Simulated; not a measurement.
## 1T-CaClI monolayer: gap against applied field, fitted and tested on a withheld row

System: 1T-CaClI monolayer, 1 I, 1 Ca and 1 Cl in the cell. Cell as run: a = 4.254, b = 4.254, c = 21.198 Å, angles 90.0, 90.0, 120.0°, 3 atoms. From the study “1T-CaClI monolayer in a perpendicular field”.

Method: plane-wave DFT, PBE-D3(BJ), built-in PAW; response to a field along the normal, atoms held. Semilocal functionals give gaps that are too small, and excitons are not included. The field series itself is without spin-orbit coupling.

The smaller of the gaps on the path and on the k-mesh, counted as 0 under 0.03 eV; in a wide-gap layer a fall can come from a state in the tilted vacuum.

Results; the value marked ? is withheld:

| applied field (V/Å) | gap (eV) |
| --- | --- |
| -0.2 | 3.8141 |
| -0.1 | 3.8476 |
| 0 | 3.8809 |
| 0.1 | ? |
| 0.2 | 3.9467 |
| 0.35 | 3.9953 |

**Question.** What gap should the row at applied field = 0.1 V/Å hold? Fit a suitable law to the other rows.

**Law.** A field shifts band edges to first order where they sit on different layers and to second order through mixing, so the gap is fitted as a parabola in the field. In symbols, E_g = c0 + c1 F + c2 F², with gap in eV.

**Fit.** Least squares on 5 rows gives c0 = 3.88091, c1 = 0.331481 and c2 = -0.013155.

```
applied field (V/Å)  computed      fit  computed − fit
               -0.2    3.8141  3.81409         0.00001
               -0.1    3.8476  3.84763        -0.00003
                  0    3.8809  3.88091        -0.00001
                0.2    3.9467  3.94668         0.00002
               0.35    3.9953  3.99532        -0.00002
```

The linear term is 0.331 eV per V/Å and the quadratic one -0.0132 eV per (V/Å)².

**Prediction.** At applied field = 0.1 V/Å the law predicts 3.91393 eV. The computed value is 3.9139 eV, within one unit of its last digit of the prediction. The row lies between fitted rows, so this is an interpolation. The miss is of the size of the rounding of the printed values.

Wall times in the study that this comes from, which may hold more runs than are used here (PBE-D3(BJ), CaICl, 3 atoms, k-mesh 12×12×1, cutoff 420 eV), all on 2 threads of Arm Neoverse N1, shared host:

| run | runs | wall time |
| --- | --- | --- |
| SCF, bands and DOS | 2 | 41 to 52 s each |
| SCF and bands | 4 | 37 to 43 s each |

[Logs are printed without paths, hosts, clocks, repeated set-up lines and the standing remarks that a program may print on its own settings, such as how far it seeks lower states.]

[Hosts, paths, dates, database ids (printed as entryN), source tags and the programs' standing remarks are cut or masked in the printed files.]

[Maps of the electrostatic potential energy from the program leave out the sawtooth potential of an applied field or a dipole correction, so their vacuum need not be flat; planar profiles and work functions include it.]
